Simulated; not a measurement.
# Angle-resolved view of PtSe2 on SnS2, part 4 of 5

Wanted: the spectral function of PtSe2 on SnS2 in each sheet's zone.

DFT, PBEsol, plane-wave PAW, default files, scalar-relativistic (the session's first sound run).

So far, work function, upper face (eV): step 2 (relaxation) 5.43; step 3 (effective bands) 5.43.

## (4) Unfolding onto the lower sheet

The two sheets share one cell, so nothing needs unfolding; each state is weighed by the sheet it lies on.

The input, input.yaml:

```yaml
crystal:
  lattice:
    - [3.69992344, 0.0, 0.0]
    - [-1.84996172, 3.2042276911, 0.0]
    - [0.0, 0.0, 22.6030643076]
  atoms:
    - { symbol: Se, position: [0.6666666667, 0.3333333333, 0.6770458828] }
    - { symbol: Pt, position: [0.0, 0.0, 0.6194798981] }
    - { symbol: Se, position: [0.3333333333, 0.6666666667, 0.5632493893] }
    - { symbol: S, position: [0.6666666667, 0.3333333333, 0.4530669005] }
    - { symbol: Sn, position: [0.3333333333, 0.6666666667, 0.388506935] }
    - { symbol: S, position: [0.0, 0.0, 0.3246107683] }
kpoints:
  mp_grid: { grid: [12, 12, 1] }
scf:
  occupations: { method: fermi_dirac, width: 0.02 }
  n_extra_bands: 9
hamiltonian:
  xc: pbesol
  pseudopotentials: { kind: paw }
output:
  forces: true
  write_potential: true
  volumetric_format: []
  eigenstates:
    kpoints:
      - [0.33333333, 0.33333333, 0.0]
      - [0.31666667, 0.31666667, 0.0]
      - [0.3, 0.3, 0.0]
      - [0.28333333, 0.28333333, 0.0]
      - [0.26666667, 0.26666667, 0.0]
      - [0.25, 0.25, 0.0]
      # [... 40 more points ...]
      - [0.36666667, 0.26666667, 0.0]
      - [0.35, 0.3, 0.0]
    e_range: [-6.0, 4.0]
    unfold:
      supercell_matrix: [[1, 0, 0], [0, 1, 0], [0, 0, 1]]
      layers: { axis: 3, edges: [0.024918, 0.508157, 0.976738] }
efield:
  axis: 3
  dipole_correction: true
```

Command:

```console
$ dft run input.yaml --threads 4 --pin off --max-ram 12288MiB --backend cpu --events-out ev --progress --plain --runs-dir out
```

Numbers of over 12 decimals in the logs are rounded to 6 here.

The log of the run:

```text
[...]
Crystal: 6 atoms, lattice volume = 267.968 Å³
Basis set: ecut = 420 eV, 5235 PW (Γ), exchange–correlation on 50×50×320 points (8 copies of the dense FFT grid, shifted against one another)
Bands: 47, of which v1, the nominal top of the filled ones, is band 38 counted from 1 (37 counted from 0)
Symmetry: 6 space group operations
[...]
k-points: 19 of 144 (time reversal used)
[...]
SCF iter   1: F=—  HF=-30954.165757 eV  |F-HF|=—  |Δ(HF+E_count)|=         —  Δρ=3.69e-3  dr2=1.50e-1  ethr=1.77e-3  p=0.027 e·Å  D=1.86e-2 V/Å  ΔV_dip=-0.42 eV  dr2_dipole=4.13e-2  V_vac-E_F(+/−)=5.11/5.53 eV  ⟨swp⟩=9.7  Hψ=4133  notcnv=0
[...]
SCF iter  10: F=-30954.128679 eV  HF=-30954.128679 eV  |F-HF|=2.31e-9  |Δ(HF+E_count)|=   1.18e-8  Δρ=1.14e-6  dr2=1.17e-8  ethr=1.32e-10  p=-0.004 e·Å  D=-2.52e-3 V/Å  ΔV_dip=0.06 eV  dr2_dipole=4.49e-9  V_vac-E_F(+/−)=5.43/5.37 eV  ⟨swp⟩=19.0  Hψ=6660  notcnv=0
SCF 1 converged in 10 iterations: F = -30954.128679 eV  dr2 = 1.17e-8
[...]
SCF converged after 10 iterations
Free energy (F): -30954.128679 eV
[...]
Internal energy: -30954.127122 eV  (E = F + TS)
E sigma→0 (E₀):  -30954.127901 eV
Entropy (-TS):   -0.001557 eV (-0.259 meV/atom)
Fermi energy:    1.979081 eV
Dipole field:    D = -0.002444 V/Å  (p = -0.003619 e·Å, saw-weighted, corrected)
Work function:   Φ+ = 5.4262 eV   Φ− = 5.3710 eV
[...]
--- Forces (eV/Å), atoms counted from 1 ---
  atom   1  Se    -0.00000000    -0.00000000     0.09181858
  atom   2  Pt     0.00000000     0.00000000     0.06216588
  atom   3  Se    -0.00000000     0.00000000     0.04264641
  atom   4  S      0.00000000    -0.00000000    -0.04033261
  atom   5  Sn     0.00000000     0.00000000    -0.08859805
  atom   6  S      0.00000000     0.00000000    -0.06767898
  max |Σ_I F_I| component: 2.12e-5 eV/Å
--- Band table (eV; the first three rows and the last of 19) ---
  k-point 0: bands = [... 34 lower, 0.4759, 1.3535, 1.5827, 1.5827, 3.1793, 4.0826, 4.6851, 4.6851, ... 5 higher]
  k-point 1: bands = [... 34 lower, 0.3550, 1.4003, 1.5898, 1.7426, 3.3392, 4.1872, 4.4824, 4.5623, ... 5 higher]
  k-point 2: bands = [... 34 lower, 0.3813, 1.4027, 1.5224, 1.9187, 3.1217, 3.6176, 4.3429, 5.0865, ... 5 higher]
  k-point 18: bands = [... 34 lower, -0.3004, 0.0316, 0.5820, 0.6919, 3.0057, 3.6832, 3.7784, 6.4464, ... 5 higher]
```

Run time: 22 s. Hardware: 4 threads of Arm Neoverse V2, shared host; peak memory 0.64 GiB; 88 s of CPU time.

A(k,E), total over k along the path and E. Zero: top of the filled bands on the mesh.

Ten even steps from '0' (0.22 eV⁻¹) to '9' (4.50 eV⁻¹), each cell a mean:
```
542234533321112321123210123345
234444555432223333321000001332
333333322111221233200000001333
110000000000000011220000012111
000000001100000110022110120000
000001123332122332101222200000
000123334567777654310001000000
001221255445554456432100000000
232112431112221113543322223332
542135311124553222344334444456
445665334589997434466654544444
566754468877987754457776666655
444555566677678864324689764444
566545642363235575444589976655
432123212644444446655554554444
322232127765456754687644454333
665543589421111363334444445566
346777872100000135223444566533
345555531000000013543245667543
865555321000000012444432223678
776665554332223345676533333477
765556667777777776434322234566
```
Columns: k along the path (Å⁻¹) from 0 to 2.68; rows upwards: E (eV) from -5.66 to 1.93.

A(k,E), top over k along the path and E. Zero: top of the filled bands on the mesh.

Ten even steps from '0' (0.10 eV⁻¹) to '9' (3.65 eV⁻¹), each cell a mean:
```
532234432310001211123211124345
233333343210000122321000001222
221111111000000122100000000112
000000000000000000000000000000
000000001100000110000000000000
000001233332222332100000000000
000123335677777665310000000000
012321366555555567532100000000
333112541111211113543211122333
642125310012321001243222234456
234454100133233100134322333332
123442111321112321124565432221
223432223211111233223579643222
566433331111111122334589976655
442111111234443211223543443444
321111113676566643344321233223
665322356421112343221111124566
235666652100000123222333345432
122333321000000012433245555321
223344321100000112343443222332
444444665433333456776544433344
653356678888888886532111122346
```
Columns: k along the path (Å⁻¹) from 0 to 2.68; rows upwards: E (eV) from -5.66 to 1.93.

A(k,E), bottom over k along the path and E. Zero: top of the filled bands on the mesh.

Ten even steps from '_' (0.07 eV⁻¹) to '@' (3.58 eV⁻¹), each cell a mean:
```
....______........................______________________....
........::::::::::::--::::::--::::....__________________....
::::::::::::::........::::::....::::::______________..::::::
__________________________________..::::..________..::..____
______________________________________::--::......::..______
__________________..__________..________..::----::..________
____________________..........______________....____________
______________________......________________________________
______________________......____________..............______
________....____....::------::::::::......::::::::....______
::::::------::--==++##%%@@%%++==--========--------::..::::::
======------==**####**%%@@@@##++==--====------::--====++++==
--::::::----==++====##%%**##%%%%==::........::::::::::::::--
......::::::==::..--**::::::==++##==::......................
________..--::..::++::______::----**++--::::::::::......____
______..--......++--__________::::::==++++====----::::..____
....::--::..::====______________--....::--======--::::......
__..::::::::--==..______________..::..__........::--::::..__
::--------::--..__________________..::..______....::------::
##++--::::--..______________________..::..__________::==++##
++==------::..______________________..::..__________..::==++
::::::::....__________________________..::::......::::--::::
```
Columns: k along the path (Å⁻¹) from 0 to 2.68; rows upwards: E (eV) from -5.66 to 1.93.

Peaks of A(k,E) at the labelled points: for each region the eleven nearest the zero at most, each over 6 % of that point's highest, and the highest may be left out; weight and spread sum the levels within three half widths or 0.3 eV, so near peaks share levels. Peaks of the spectral function, the first 40 of 59 rows:

```csv
point,weight on,E (eV),A (1/eV),weight near the peak,rms spread of levels (eV)
K,total,-5.4,3.244,6,0.391
K,total,-4.94,4.729,4,0.215
K,total,-3.78,3.275,2,0.068
K,total,-2.86,3.181,2,0.085
K,total,-2.22,2.58,3,0.361
K,total,-1.92,2.567,3,0.364
K,total,-1.3,3.305,2,0.055
K,total,1.08,1.878,1,0
K,total,1.78,3.161,2,0.048
K,top,-5.44,2.431,2.981,0.283
K,top,-4.94,1.243,1.487,0.24
K,top,-3.8,2.79,1.781,0.067
K,top,-2.9,2.706,1.82,0.085
K,top,-1.3,2.884,1.863,0.055
K,top,1.08,0.964,0.472,0
K,top,1.78,2.285,1.457,0.046
K,bottom,-4.94,3.486,2.513,0.094
K,bottom,-3.72,0.517,0.219,0.014
K,bottom,-2.22,1.788,1.853,0.261
K,bottom,-1.94,1.775,1.749,0.216
K,bottom,1.06,0.915,0.528,0
K,bottom,1.82,0.909,0.543,0.034
Γ,total,-5.62,3.879,3,0.12
Γ,total,-3.28,3.49,2,0
Γ,total,-2.04,4.524,6,0.328
Γ,total,-1.64,4.941,5,0.239
Γ,total,-0.38,4.177,3,0.108
Γ,total,1.24,1.859,1,0
Γ,top,-5.64,3.695,2.76,0.114
Γ,top,-3.28,3.281,1.999,0
Γ,top,-2.44,0.739,0.296,0.101
Γ,top,-1.46,1.753,0.991,0.092
Γ,top,-0.38,3.656,2.581,0.098
Γ,top,1.24,0.393,0.161,0
Γ,bottom,-5.4,0.41,0.24,0.021
Γ,bottom,-2.04,4.07,4.736,0.281
Γ,bottom,-1.68,3.958,4.009,0.203
Γ,bottom,-0.6,0.847,0.419,0.063
Γ,bottom,1.24,1.466,0.839,0
M,total,-4.4,3.206,3,0.291
```

From the Fermi level. Table of planar mean, electrostatic potential by z:

z (Å), planar mean, electrostatic potential (eV) and a bar from the least value:
```
      0.0        5.4 ##############################
      0.5        5.4 ##############################
      1.0        5.4 ##############################
      1.5        5.4 ##############################
      2.0        5.4 ##############################
      2.5        5.4 ##############################
      3.0        5.4 ##############################
      3.5        5.4 ##############################
      4.0        5.4 ##############################
      4.5        5.4 ##############################
      5.0        5.3 ##############################
      5.5        5.2 ##############################
      6.0        4.8 #############################
      6.5        2.4 #########################
      7.0       -3.7 ###############
      7.5       -6.1 ###########
      8.0       -6.0 ###########
      8.5       -3.3 ################
      9.0       -2.8 #################
      9.5       -5.7 ############
     10.0       -6.1 ###########
     10.5       -4.4 ##############
     11.0        1.4 #######################
     11.5        3.5 ###########################
     12.0        0.1 #####################
     12.5       -2.8 #################
     13.0       -4.7 ##############
     13.5      -10.2 ####
     14.0      -13.0 
     14.5      -10.0 #####
     15.0       -4.6 ##############
     15.5       -2.8 #################
     16.0       -0.1 #####################
     16.5        4.1 ############################
     17.0        5.1 ##############################
     17.5        5.4 ##############################
     18.0        5.4 ##############################
     18.5        5.4 ##############################
     19.0        5.4 ##############################
     19.5        5.4 ##############################
     20.0        5.4 ##############################
     20.5        5.4 ##############################
     21.0        5.4 ##############################
     21.5        5.4 ##############################
     22.0        5.4 ##############################
```

Regions along c: top from 11.5 to 22.1 Å, bottom from 0.6 to 11.5 Å.

States with weight above 0.08 nearest the zero at K of the zone, within the window kept, -5.9 to 1.9 eV (levels that the program groups as degenerate share a row):

```csv
E (eV),"weight, total","weight, top","weight, bottom"
-3.72,1.00,0.78,0.22
-2.96,1.00,0.99,0.01
-2.79,1.00,0.82,0.17
-2.24,1.00,0.16,0.84
-1.91,1.00,0.16,0.84
-1.36,1.00,0.93,0.07
-1.25,1.00,0.94,0.07
1.06,1.00,0.47,0.53
1.74,1.00,0.92,0.08
1.84,1.00,0.54,0.46
```

States with weight above 0.08 nearest the zero at Γ of the zone, within the window kept, -5.9 to 1.9 eV (levels that the program groups as degenerate share a row):

```csv
E (eV),"weight, total","weight, top","weight, bottom"
-5.65,2.00,2.00,0.00
-5.40,1.00,0.76,0.24
-3.28,2.00,2.00,0.00
-2.44,1.00,0.27,0.73
-2.06,2.00,0.02,1.98
-1.66,2.00,0.02,1.98
-1.47,1.00,0.95,0.05
-0.59,1.00,0.61,0.39
-0.36,2.00,1.97,0.03
1.24,1.00,0.16,0.84
```

States with weight above 0.08 nearest the zero at M of the zone, within the window kept, -5.9 to 1.9 eV (levels that the program groups as degenerate share a row):

```csv
E (eV),"weight, total","weight, top","weight, bottom"
-3.81,1.00,0.02,0.98
-3.32,1.00,0.20,0.80
-2.73,1.00,0.88,0.12
-2.72,1.00,1.00,0.00
-2.47,1.00,0.73,0.27
-2.34,1.00,0.88,0.12
-2.21,1.00,0.79,0.21
-1.71,1.00,0.12,0.88
-1.25,1.00,0.55,0.45
0.05,1.00,0.05,0.95
```

The largest force component on a free atom is 0.092 eV/Å. The relaxation held a dispersion term that this run leaves out, so the two needn't agree; the term doesn't enter the levels.

(Part 4 of 5 ends here.)

[Logs are printed without paths, hosts, clocks, repeated set-up lines and the standing remarks that a program may print on its own settings, such as how far it seeks lower states.]

[Hosts, paths, dates, database ids (printed as entryN), source tags and the programs' standing remarks are cut or masked in the printed files.]

[Maps of the electrostatic potential energy from the program leave out the sawtooth potential of an applied field or a dipole correction, so their vacuum need not be flat; work functions include it.]
